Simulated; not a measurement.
# CN on Pd(100), ontop start, 2x2 cell: photoemission fingerprints, part 2 of 3

Aim: how the adsorbate changes the work function, the valence spectrum and the core levels in CN on Pd(100), ontop start, 2x2 cell. Spin–orbit coupling is left out of the bands throughout.

DFT, PBE, plane-wave PAW, scalar-relativistic; PAW set soft_1.

So far, work function, upper face (eV): step 2 (the clean face) 5.08; step 3 (relaxation) 7.21.

## (4) Bands by layer

This is the main run. States are solved along the surface zone's path and weighed by where they lie along the normal, since photoemission sees the top layers. The cell holds 4 small cells, so the bands are unfolded.

input.yaml reads:

```yaml
crystal:
  lattice:
    - [5.5720014357, 0.0, 0.0]
    - [0.0, 5.5720014357, 0.0]
    - [0.0, 0.0, 26.01]
  atoms:
    - { symbol: "N", position: [0.3229192677, 0.0, 0.6899453241] }
    - { symbol: C, position: [0.2265714533, 0.0, 0.6492198831] }
    - { symbol: Pd, position: [-0.0027671694, 0.0, 0.5917015675] }
    - { symbol: Pd, position: [0.5082657545, 0.0, 0.5929450529] }
    - { symbol: Pd, position: [-0.0006760003, 0.5, 0.5903502756] }
    - { symbol: Pd, position: [0.5017092852, 0.5, 0.5900422275] }
    - { symbol: Pd, position: [0.2514250123, 0.2499183358, 0.515202481] }
    - { symbol: Pd, position: [0.750734248, 0.2485078166, 0.515511774] }
    - { symbol: Pd, position: [0.2514250123, 0.7500816642, 0.515202481] }
    - { symbol: Pd, position: [0.750734248, 0.7514921834, 0.515511774] }
    - { symbol: Pd, position: [0.0, 0.0, 0.439830834] }
    - { symbol: Pd, position: [0.5, 0.0, 0.439830834] }
    - { symbol: Pd, position: [0.0, 0.5, 0.439830834] }
    - { symbol: Pd, position: [0.5, 0.5, 0.439830834] }
    - { symbol: Pd, position: [0.25, 0.25, 0.364090734] }
    - { symbol: Pd, position: [0.75, 0.25, 0.364090734] }
    - { symbol: Pd, position: [0.25, 0.75, 0.364090734] }
    - { symbol: Pd, position: [0.75, 0.75, 0.364090734] }
    - { symbol: Pd, position: [0.0, 0.0, 0.288350634] }
    - { symbol: Pd, position: [0.5, 0.0, 0.288350634] }
    - { symbol: Pd, position: [0.0, 0.5, 0.288350634] }
    - { symbol: Pd, position: [0.5, 0.5, 0.288350634] }
kpoints:
  mp_grid: { grid: [8, 8, 1] }
scf:
  occupations: { method: fermi_dirac, width: 0.05 }
  n_extra_bands: 23
hamiltonian:
  xc: pbe
  pseudopotentials: { kind: paw, paw: { folder: soft_1 } }
output:
  forces: true
  write_potential: true
  volumetric_format: []
  dos:
    projected:
      site_lists:
        adsorbate: [0, 1]
        layer_1: [2, 3, 4, 5]
        layer_2: [6, 7, 8, 9]
        layer_3: [10, 11, 12, 13]
        other_layers: [14, 15, 16, 17, 18, 19, 20, 21]
    de: 0.05
    e_range: [-30, 12]
    method: { smearing: { sigma: 0.15, scheme: gaussian } }
  eigenstates:
    kpoints:
      - [0.0, 0.0, 0.0]
      - [-0.07142857, -0.07142857, 0.0]
      - [-0.14285714, -0.14285714, 0.0]
      - [-0.21428571, -0.21428571, 0.0]
      - [-0.28571429, -0.28571429, 0.0]
      - [-0.35714286, -0.35714286, 0.0]
      # [... 24 more points ...]
      - [0.0, -0.2, 0.0]
      - [0.0, -0.1, 0.0]
    e_range: [-8.0, 4.0]
    unfold:
      supercell_matrix: [[2, 0, 0], [0, 2, 0], [0, 0, 1]]
      layers:
        axis: 3
        edges: [0.134564, 0.371202, 0.420284, 0.558012, 0.621081, 0.84373]
efield:
  axis: 3
  dipole_correction: true
```

Launch:

```console
dft run input.yaml --threads 8 --pin off --max-ram 40960MiB --backend cuda --events-out ev --progress --plain --runs-dir out
```

Numbers of over 12 decimals in the logs are rounded to 6 here.

Log:

```text
[...]
concurrent solve slots: 7 of 8 are kept, ahead of what memory takes: no pass of the eigensolver takes more rounds on 7
[...]
Crystal: 22 atoms, lattice volume = 807.538 Å³
Basis set: ecut = 420 eV, 15859 PW (Γ), exchange–correlation on 80×80×360 points (8 copies of the dense FFT grid, shifted against one another)
Bands: 208, of which v1, the nominal top of the filled ones, is band 185 counted from 1 (184 counted from 0)
Symmetry: 2 space group operations
[...]
k-points: 25 of 64 (time reversal used)
[...]
SCF iter   1: F=—  HF=-140114.195499 eV  |F-HF|=—  |Δ(HF+E_count)|=         —  Δρ=1.16e-1  dr2=2.12e2  ethr=3.10e-3  p=-0.000 e·Å  D=-5.06e-7 V/Å  ΔV_dip=0.00 eV  dr2_dipole=1.06e1  V_vac-E_F(+/−)=2.67/2.67 eV  ⟨swp⟩=6.2  Hψ=18490  notcnv=0  defer=45
[...]
SCF iter   5: F=—  HF=-140086.466183 eV  |F-HF|=—  |Δ(HF+E_count)|=   6.66e-2  Δρ=3.68e-3  dr2=3.83e-1  ethr=5.34e-4  p=-0.382 e·Å  D=-8.56e-2 V/Å  ΔV_dip=2.23 eV  dr2_dipole=9.07e-3  V_vac-E_F(+/−)=7.29/5.07 eV  ⟨swp⟩=2.4  Hψ=6895  notcnv=0  defer=248
[...]
SCF 1 converged in 15 iterations: F = -140086.451496 eV  dr2 = 4.84e-8
[...]
SCF converged after 15 iterations
[...]
```

Elapsed: 9.4 s, on 1 × NVIDIA GB200 with 8 threads of Arm Neoverse V2, shared host; peak memory 4.5 GiB.

Numbers from this step:

- free energy: -140086.4515 eV
- energy at zero smearing: -140086.2652 eV
- smearing term TS: 0.3726 eV
- Fermi energy: 3.505 eV
- share of occupied states in no projected shell: 0.0572 of the occupied states in the window
- DOS at the Fermi level: 44.87 states/eV/cell
- work function, upper face: 7.205 eV
- work function, lower face: 5.089 eV

A(k,E), total over k along the path and E. Zero: Fermi level.

Ten even steps from '0' (0.1 eV⁻¹) to '9' (9.6 eV⁻¹), each cell a mean:
```
00000000000000000000010100253000000
00000000000000000000000034610000000
00010101000000000000000133000000000
00001000100000000000000310000000000
21001010000001000110001100000000012
77521212122222322221123111111123577
78985332333578887555576666556667877
44588853456565567655545555554448644
33347998766887778775553433333374333
23332268776555554566655444445743322
00113324676544344568986665567521100
22223454455555555677678999764222222
22223458743322222333344456765432222
33456777775322222222222222234555433
44555653344554444554433333335765544
66664211113344444333333333332246666
32100000010122222211211111000000123
00000000001001110011000000000000000
00000000000110001100000000000000000
00000000000001110000000000000000000
00000000000000000000000000000000000
00000000000000000000000000000000000
```
Columns: k along the path (Å⁻¹) from 0 to 3.85; rows upwards: E (eV) from -7.7 to 2.97.

A(k,E), top over k along the path and E. Zero: Fermi level.

Values in eV⁻¹, 12 rows by 16 columns, each cell a mean:
```
0.034 0.037 0.051 0.053 0.043 0.068 0.075 0.089 0.052 0.071 0.069 0.062 0.081 0.041 0.026 0.029
0.030 0.042 0.050 0.056 0.074 0.066 0.116 0.062 0.048 0.050 0.042 0.075 0.032 0.019 0.017 0.026
0.029 0.034 0.054 0.063 0.063 0.064 0.038 0.060 0.073 0.046 0.064 0.047 0.033 0.029 0.031 0.033
0.152 0.128 0.098 0.099 0.118 0.162 0.186 0.169 0.136 0.134 0.131 0.140 0.140 0.140 0.151 0.154
0.134 0.165 0.201 0.175 0.181 0.173 0.158 0.172 0.171 0.155 0.140 0.133 0.155 0.175 0.158 0.131
0.152 0.159 0.167 0.211 0.186 0.181 0.189 0.183 0.185 0.182 0.156 0.145 0.162 0.172 0.159 0.151
0.294 0.278 0.264 0.265 0.291 0.294 0.290 0.295 0.306 0.301 0.293 0.291 0.262 0.219 0.260 0.294
0.229 0.241 0.267 0.261 0.245 0.216 0.206 0.204 0.217 0.232 0.238 0.248 0.262 0.282 0.252 0.230
0.207 0.196 0.162 0.145 0.135 0.141 0.142 0.141 0.127 0.151 0.194 0.200 0.203 0.206 0.208 0.208
0.022 0.019 0.016 0.014 0.016 0.017 0.018 0.020 0.024 0.026 0.024 0.023 0.018 0.015 0.018 0.022
0.014 0.012 0.012 0.014 0.013 0.012 0.013 0.013 0.015 0.014 0.016 0.016 0.012 0.009 0.011 0.014
0.115 0.126 0.142 0.154 0.162 0.161 0.158 0.164 0.171 0.162 0.141 0.134 0.136 0.132 0.122 0.115
```
Columns: k along the path (Å⁻¹) from 0 to 3.85; rows upwards: E (eV) from -7.7 to 2.97.

A(k,E), middle over k along the path and E. Zero: Fermi level.

Ten even steps from '0' (0.02 eV⁻¹) to '9' (4.01 eV⁻¹), each cell a mean:
```
00000000000000000000000000143000000
00000000000000000000000033610000000
00000000000000000000000033000000000
00001000000000000000000210000000000
00000000000000000000001100000000000
87311211112222322211112110111122478
77985322222345554444465555555666977
33467743334444445433434343332235533
22235686545677777764332222222254322
11221146765544444444443323443442111
00012212356543334568975444456621000
22222343355555556667789999654112222
11112357633222222222244456864321111
22335678864221111122212211133443222
33446863454322222343322222236864433
77875212113444344433344333443268877
43200000120123332212321121000000234
00000000002001110021000000000000000
00000000000110001200000000000000000
00000000000001110000000000000000000
00000000000000000000000000000000000
00000000000000000000000000000000000
```
Columns: k along the path (Å⁻¹) from 0 to 3.85; rows upwards: E (eV) from -7.7 to 2.97.

A(k,E), bottom over k along the path and E. Zero: Fermi level.

Values in eV⁻¹, 12 rows by 16 columns, each cell a mean:
```
0.04 0.20 0.24 0.19 0.21 0.29 0.42 0.34 0.19 0.23 0.33 1.03 1.17 0.22 0.04 0.03
0.07 0.15 0.26 0.23 0.24 0.25 0.31 0.26 0.24 0.19 0.40 0.73 0.11 0.05 0.05 0.07
1.19 0.41 0.34 0.36 0.35 0.35 0.40 0.36 0.32 0.28 0.64 0.16 0.11 0.14 0.39 1.19
2.27 2.51 1.45 1.10 1.40 2.24 2.65 2.35 1.83 1.92 1.87 1.70 1.50 1.66 2.34 2.27
1.20 1.66 2.83 2.46 2.26 2.33 2.13 2.38 2.20 1.83 1.42 1.44 1.57 1.89 1.79 1.21
0.57 0.75 1.02 2.13 2.33 1.46 1.34 1.35 2.05 2.67 2.10 1.85 1.98 1.72 0.78 0.57
0.74 0.87 1.48 1.82 1.29 1.24 1.13 1.24 1.53 1.49 1.97 2.21 2.09 1.23 0.82 0.74
1.64 1.80 1.78 1.63 1.73 1.36 0.84 1.10 1.28 1.08 0.96 0.95 1.17 1.69 1.82 1.64
1.17 0.91 0.45 0.29 0.57 0.94 1.33 1.10 0.78 0.72 0.66 0.59 0.47 0.56 0.92 1.17
0.10 0.06 0.04 0.04 0.19 0.32 0.46 0.39 0.25 0.10 0.07 0.06 0.05 0.04 0.07 0.10
0.03 0.02 0.02 0.02 0.03 0.16 0.23 0.20 0.06 0.02 0.02 0.02 0.02 0.02 0.02 0.03
0.01 0.01 0.01 0.01 0.01 0.02 0.03 0.02 0.02 0.01 0.01 0.01 0.01 0.01 0.01 0.01
```
Columns: k along the path (Å⁻¹) from 0 to 3.85; rows upwards: E (eV) from -7.7 to 2.97.

Peaks of A(k,E) at the labelled points: for each region the eleven nearest the zero at most, each over 6 % of that point's highest, less those above the energy where the solved bands run out; weight and spread sum the levels within three half widths or 0.3 eV, so near peaks share levels. Peaks of the spectral function, the first 40 of 128 rows:

| point | weight on | E (eV) | A (1/eV) | weight near the peak | rms spread of levels (eV) |
| --- | --- | --- | --- | --- | --- |
| M | total | -4.88 | 6.878 | 3.887 | 0.147 |
| M | total | -4.58 | 8.617 | 4.375 | 0.176 |
| M | total | -4.36 | 5.488 | 4.025 | 0.163 |
| M | total | -3.82 | 9.086 | 3.308 | 0.09 |
| M | total | -3.26 | 1.844 | 0.515 | 0.111 |
| M | total | -2.78 | 5.279 | 1.965 | 0.094 |
| M | total | -1.5 | 5.134 | 1.764 | 0.071 |
| M | total | -0.82 | 5.114 | 2.597 | 0.174 |
| M | total | -0.24 | 11.36 | 4.704 | 0.112 |
| M | total | 0.28 | 10.85 | 4.077 | 0.085 |
| M | top | -2.8 | 0.306 | 0.195 | 0.181 |
| M | top | -2.62 | 0.3 | 0.175 | 0.152 |
| M | top | -1.68 | 0.198 | 0.109 | 0.132 |
| M | top | -1.52 | 0.228 | 0.102 | 0.111 |
| M | top | -1.1 | 0.172 | 0.072 | 0.136 |
| M | top | -0.54 | 0.204 | 0.099 | 0.138 |
| M | top | -0.24 | 0.232 | 0.136 | 0.159 |
| M | top | 0.54 | 0.068 | 0.021 | 0.053 |
| M | top | 1.52 | 0.048 | 0.014 | 0.083 |
| M | top | 2.16 | 0.073 | 0.029 | 0.1 |
| M | top | 2.6 | 0.039 | 0.01 | 0 |
| M | middle | -4.88 | 4.067 | 2.293 | 0.147 |
| M | middle | -4.58 | 4.216 | 2.081 | 0.171 |
| M | middle | -3.82 | 2.423 | 0.834 | 0.071 |
| M | middle | -3.26 | 0.394 | 0.075 | 0.108 |
| M | middle | -2.78 | 1.561 | 0.55 | 0.077 |
| M | middle | -1.5 | 1.24 | 0.397 | 0.065 |
| M | middle | -0.82 | 2.064 | 0.911 | 0.133 |
| M | middle | -0.24 | 4.662 | 1.683 | 0.084 |
| M | middle | 0.26 | 6.199 | 2.062 | 0.068 |
| M | bottom | -4.88 | 1.173 | 0.64 | 0.147 |
| M | bottom | -4.56 | 1.878 | 0.804 | 0.123 |
| M | bottom | -4.34 | 1.329 | 0.908 | 0.157 |
| M | bottom | -3.82 | 4.466 | 1.541 | 0.065 |
| M | bottom | -2.78 | 1.697 | 0.594 | 0.073 |
| M | bottom | -1.5 | 1.883 | 0.643 | 0.062 |
| M | bottom | -0.82 | 1.715 | 0.879 | 0.178 |
| M | bottom | -0.24 | 3.718 | 1.629 | 0.114 |
| M | bottom | 0.3 | 2.934 | 0.778 | 0.031 |
| M | bottom | 0.6 | 3.501 | 1.011 | 0.006 |

The DOS has structure finer than the step of the table below, so its rows give means over 1 eV, whole bins alone (the curve runs from -18.8 to 5.12 eV). Peaks (eV: height): total -16.8: 6.80, -4.0: 42.7, -2.5: 54.5, -0.2: 51.4; Pd 4d -3.9: 38.8, -2.5: 51.0, -0.2: 48.7; Pd 5p* 2.7: 6.02, 3.2: 6.02, 3.9: 6.61, 4.7: 6.27; N 2p -16.8: 0.765, -3.1: 1.90; C 2p -16.8: 0.981, -7.4: 1.80, -4.1: 1.27.

* holds the states left over by the projection beside any projected weight of its own. DOS against E, zero at the Fermi level; means over each step; 7 of 8 lines; values in states/eV/cell:

| E (eV) | total | Pd 4d | Pd 5p* | N 2p | C 2p | C 2s | N 2s |
| --- | --- | --- | --- | --- | --- | --- | --- |
| -18 | 0 | 0 | 0 | 0 | 0 | 0 | 0 |
| -17 | 1.99 | 0.0181 | 9.2e-4 | 0.224 | 0.287 | 0.549 | 0.881 |
| -16 | 0.0126 | 1.1e-4 | 0 | 0.00141 | 0.00181 | 0.00347 | 0.00556 |
| -15 | 0 | 0 | 0 | 0 | 0 | 0 | 0 |
| -14 | 0 | 0 | 0 | 0 | 0 | 0 | 0 |
| -13 | 0 | 0 | 0 | 0 | 0 | 0 | 0 |
| -12 | 0 | 0 | 0 | 0 | 0 | 0 | 0 |
| -11 | 0 | 0 | 0 | 0 | 0 | 0 | 0 |
| -10 | 0 | 0 | 0 | 0 | 0 | 0 | 0 |
| -9 | 0 | 0 | 0 | 0 | 0 | 0 | 0 |
| -8 | 0.335 | 0.0846 | 0.0193 | 0.00914 | 0.110 | 0.0902 | 0.0183 |
| -7 | 1.69 | 0.405 | 0.0924 | 0.0492 | 0.555 | 0.469 | 0.0979 |
| -6 | 1.18 | 0.106 | 1.06 | 0.00126 | 0.00411 | 0.00431 | 0.00366 |
| -5 | 11.3 | 8.27 | 2.39 | 0.164 | 0.357 | 0.0100 | 0.0115 |
| -4 | 37.7 | 33.8 | 2.11 | 0.646 | 0.918 | 0.0297 | 0.0791 |
| -3 | 39.7 | 36.0 | 1.48 | 1.31 | 0.471 | 0.0287 | 0.405 |
| -2 | 45.2 | 42.4 | 1.89 | 0.562 | 0.267 | 0.0355 | 0.0519 |
| -1 | 44.9 | 42.2 | 2.02 | 0.457 | 0.137 | 0.0403 | 0.00860 |
| 0 | 35.3 | 32.2 | 2.66 | 0.251 | 0.0876 | 0.0819 | 0.00339 |
| 1 | 5.50 | 1.59 | 3.71 | 0.0737 | 0.0488 | 0.0606 | 0.00132 |
| 2 | 5.69 | 0.760 | 4.74 | 0.0865 | 0.0616 | 0.0382 | 0.00107 |
| 3 | 6.14 | 0.464 | 5.40 | 0.128 | 0.111 | 0.0271 | 0.00160 |
| 4 | 5.91 | 0.279 | 5.22 | 0.192 | 0.202 | 0.0189 | 0.00235 |

This run's widths, added to any smearing of the DOS itself: Gaussian 0.45 eV, Lorentzian 0.1 eV. Table of intensity by binding energy, zero at the Fermi level; values in % of the maximum within 13 eV:

| binding energy (eV) | 40.8 eV | 1486.7 eV | 2984.3 eV | 8047.8 eV |
| --- | --- | --- | --- | --- |
| -1 | 1.36 | 1.37 | 1.37 | 1.37 |
| 0 | 49.9 | 52.5 | 52.6 | 52.7 |
| 1 | 97.0 | 94.5 | 94.3 | 94.0 |
| 2 | 94.6 | 91.9 | 91.8 | 91.6 |
| 3 | 87.0 | 80.2 | 80.1 | 80.5 |
| 4 | 80.1 | 78.5 | 78.6 | 79.4 |
| 5 | 17.3 | 16.8 | 16.9 | 17.8 |
| 6 | 1.31 | 1.24 | 1.34 | 1.70 |
| 7 | 4.93 | 1.63 | 1.61 | 1.87 |
| 8 | 1.01 | 0.459 | 0.454 | 0.501 |
| 9 | 0.225 | 0.184 | 0.184 | 0.189 |
| 10 | 0.148 | 0.130 | 0.131 | 0.133 |
| 11 | 0.111 | 0.0991 | 0.0992 | 0.101 |
| 12 | 0.0883 | 0.0787 | 0.0788 | 0.0806 |
| 13 | 0.0747 | 0.0647 | 0.0649 | 0.0670 |
| 14 | 0.0693 | 0.0557 | 0.0560 | 0.0591 |
| 15 | 0.0812 | 0.0530 | 0.0537 | 0.0605 |
| 16 | 0.284 | 0.102 | 0.107 | 0.152 |
| 17 | 7.79 | 2.09 | 2.24 | 3.66 |
| 18 | 0.118 | 0.0516 | 0.0533 | 0.0697 |

Maxima picked by a test of local sharpness, so broad peaks and shoulders can be missing; peaks within 0.45 eV of a curve's cut are left out. Valence peaks, by row:

| photon energy (eV) | binding energy (eV) | height (% of the maximum within 13 eV) | main shell | its share (%) |
| --- | --- | --- | --- | --- |
| 40.8 | 16.8 | 10.5 | N 2s | 36.87 |
| 40.8 | 7.35 | 11.29 | Pd 4d | 35.38 |
| 40.8 | 3.9 | 81.11 | Pd 4d | 90.1 |
| 40.8 | 2.45 | 100 | Pd 4d | 92.99 |
| 40.8 | 1.5 | 98.08 | Pd 4d | 95.75 |
| 1487 | 3.9 | 79.35 | Pd 4d | 99.42 |
| 1487 | 2.4 | 100 | Pd 4d | 99.57 |
| 1487 | 0.5 | 96.44 | Pd 4d | 99.71 |
| 2984 | 3.9 | 79.52 | Pd 4d | 99.1 |
| 2984 | 2.4 | 100 | Pd 4d | 99.39 |
| 2984 | 0.5 | 96.47 | Pd 4d | 99.52 |
| 8048 | 16.8 | 4.935 | N 2s | 74.92 |
| 8048 | 3.9 | 80.21 | Pd 4d | 97.48 |
| 8048 | 2.4 | 100 | Pd 4d | 98.55 |
| 8048 | 0.5 | 96.47 | Pd 4d | 98.71 |

The planar mean, electrostatic potential oscillates, so the rows of the table below give means over windows of 2.02 Å about each position, cut where the curve ends. Its maxima inside the range that stand out by 2 % of the span (Å: eV): 8.5: -0.795, 10.4: -1.07, 12.4: -1.01, 14.4: -0.948, 22.0: 7.21. Its minima: 7.5: -15.2, 9.5: -15.2, 11.4: -15.4, 13.4: -15.3, 15.3: -15.2.

From the Fermi level. Planar mean, electrostatic potential against z; means over each step:

| z (Å) | planar mean, electrostatic potential (eV) |
| --- | --- |
| 1.01 | 5.30 |
| 3.03 | 5.09 |
| 5.05 | 4.91 |
| 7.07 | -6.39 |
| 9.09 | -8.26 |
| 11.11 | -8.37 |
| 13.13 | -8.33 |
| 15.15 | -8.09 |
| 17.17 | 2.67 |
| 19.19 | 6.75 |
| 21.21 | 7.21 |
| 23.23 | 7.21 |
| 25.25 | 6.69 |

The intensity has structure finer than the step of the table below, so its rows give means over 0.5 eV, whole bins alone (the curve runs from -18.8 to 1.43 eV). Peaks (eV: height): N K -16.77: 22.5, -3.08: 99.8; N K, E along x -16.77: 11.9, -3.08: 80.8; N K, E along y -4.08: 62.3, -2.67: 69.5, -1.27: 63.3; N K, E along z -16.77: 55.5, -3.08: 162; C K -16.77: 40.3, -7.38: 88.7, -4.17: 99.8.

Shapes are the site's partial DOS without matrix elements, which overweights lines from ligand s bands. The intensity by emission energy less the core level's binding energy, zero at the Fermi level; means over each step; 7 of 9 lines; values in % of the unpolarised maximum:

| emission energy less the core level's binding energy (eV) | N K | N K, E along x | N K, E along y | N K, E along z | C K | C K, E along x | C K, E along y |
| --- | --- | --- | --- | --- | --- | --- | --- |
| -18.5 | 0.136 | 0.0802 | 0.0176 | 0.309 | 0.171 | 0.132 | 0.0173 |
| -18.0 | 0.293 | 0.164 | 0.0188 | 0.696 | 0.375 | 0.284 | 0.0185 |
| -17.5 | 2.18 | 1.16 | 0.0201 | 5.35 | 3.38 | 2.53 | 0.0199 |
| -17.0 | 16.3 | 8.65 | 0.0215 | 40.4 | 28.9 | 21.6 | 0.0216 |
| -16.5 | 11.9 | 6.31 | 0.0231 | 29.4 | 20.8 | 15.5 | 0.0232 |
| -16.0 | 1.09 | 0.588 | 0.0249 | 2.66 | 1.57 | 1.18 | 0.0249 |
| -15.5 | 0.237 | 0.139 | 0.0269 | 0.547 | 0.303 | 0.231 | 0.0271 |
| -15.0 | 0.131 | 0.0836 | 0.0291 | 0.281 | 0.166 | 0.130 | 0.0295 |
| -14.5 | 0.0937 | 0.0651 | 0.0317 | 0.184 | 0.119 | 0.0944 | 0.0322 |
| -14.0 | 0.0772 | 0.0579 | 0.0346 | 0.139 | 0.0986 | 0.0795 | 0.0354 |
| -13.5 | 0.0698 | 0.0557 | 0.0379 | 0.116 | 0.0906 | 0.0736 | 0.0391 |
| -13.0 | 0.0673 | 0.0564 | 0.0417 | 0.104 | 0.0894 | 0.0727 | 0.0433 |
| -12.5 | 0.0679 | 0.0591 | 0.0461 | 0.0985 | 0.0932 | 0.0753 | 0.0483 |
| -12.0 | 0.0710 | 0.0635 | 0.0514 | 0.0980 | 0.102 | 0.0808 | 0.0543 |
| -11.5 | 0.0762 | 0.0695 | 0.0575 | 0.102 | 0.115 | 0.0894 | 0.0614 |
| -11.0 | 0.0839 | 0.0775 | 0.0649 | 0.109 | 0.136 | 0.102 | 0.0701 |
| -10.5 | 0.0944 | 0.0878 | 0.0738 | 0.121 | 0.167 | 0.119 | 0.0807 |
| -10.0 | 0.109 | 0.101 | 0.0848 | 0.140 | 0.216 | 0.145 | 0.0941 |
| -9.5 | 0.130 | 0.119 | 0.0985 | 0.171 | 0.303 | 0.184 | 0.111 |
| -9.0 | 0.162 | 0.143 | 0.116 | 0.228 | 0.483 | 0.255 | 0.133 |
| -8.5 | 0.235 | 0.182 | 0.139 | 0.385 | 1.07 | 0.443 | 0.163 |
| -8.0 | 0.920 | 0.340 | 0.169 | 2.25 | 10.9 | 3.05 | 0.211 |
| -7.5 | 4.58 | 1.13 | 0.213 | 12.4 | 68.9 | 18.9 | 0.303 |
| -7.0 | 3.13 | 0.982 | 0.276 | 8.14 | 43.0 | 12.5 | 0.380 |
| -6.5 | 0.736 | 0.617 | 0.378 | 1.21 | 3.92 | 1.88 | 0.550 |
| -6.0 | 0.837 | 1.04 | 0.566 | 0.907 | 1.84 | 2.35 | 0.995 |
| -5.5 | 2.13 | 3.54 | 1.09 | 1.75 | 5.03 | 9.78 | 2.34 |
| -5.0 | 11.8 | 23.5 | 4.71 | 7.21 | 32.2 | 70.1 | 12.7 |
| -4.5 | 33.2 | 56.5 | 28.8 | 14.3 | 84.6 | 147 | 80.4 |
| -4.0 | 47.7 | 54.7 | 58.1 | 30.4 | 89.9 | 104 | 148 |
| -3.5 | 72.2 | 64.4 | 47.6 | 105 | 55.3 | 62.5 | 86.5 |
| -3.0 | 93.7 | 75.5 | 59.4 | 146 | 44.4 | 26.9 | 80.5 |
| -2.5 | 62.6 | 53.4 | 63.5 | 70.7 | 39.2 | 21.2 | 67.2 |
| -2.0 | 40.8 | 32.7 | 52.7 | 37.0 | 25.7 | 22.3 | 36.2 |
| -1.5 | 37.6 | 26.7 | 59.4 | 26.8 | 19.4 | 21.1 | 24.7 |
| -1.0 | 32.9 | 24.9 | 56.5 | 17.1 | 13.7 | 16.4 | 14.6 |
| -0.5 | 25.8 | 27.3 | 33.3 | 16.4 | 9.72 | 14.2 | 5.17 |
| 0.0 | 12.8 | 16.7 | 10.5 | 10.3 | 4.92 | 7.59 | 1.40 |
| 0.5 | 1.95 | 2.33 | 1.66 | 1.61 | 0.752 | 1.01 | 0.423 |
| 1.0 | 0.596 | 0.602 | 0.653 | 0.512 | 0.262 | 0.305 | 0.267 |

Window up to 5.1 eV. Shell moments, by row:

| element | shell | occupied states an atom | centre of occupied part (eV) | rms width of occupied part (eV) | centre up to the window's top (eV) | rms width up to the window's top (eV) |
| --- | --- | --- | --- | --- | --- | --- |
| N | 2s | 1.564 | -11.19 | 6.53 | -11.1 | 6.607 |
| N | 2p | 3.594 | -3.664 | 3.63 | -2.3 | 4.342 |
| C | 2s | 1.292 | -10.68 | 5.597 | -8.983 | 6.737 |
| C | 2p | 3.156 | -5.479 | 4.044 | -3.623 | 5.204 |
| Pd | 5p* | 0.609 | -3.118 | 1.855 | 0.8629 | 3.221 |
| Pd | 4d | 9.332 | -2.241 | 1.398 | -2.067 | 1.538 |

[end of part 2 of 3]

[Logs are printed without paths, hosts, clocks, repeated set-up lines and the standing remarks that a program may print on its own settings, such as how far it seeks lower states.]

[Hosts, paths, dates, database ids (printed as entryN), source tags and the programs' standing remarks are cut or masked in the printed files.]

[Maps of the electrostatic potential energy from the program leave out the sawtooth potential of an applied field or a dipole correction, so their vacuum need not be flat; work functions include it.]
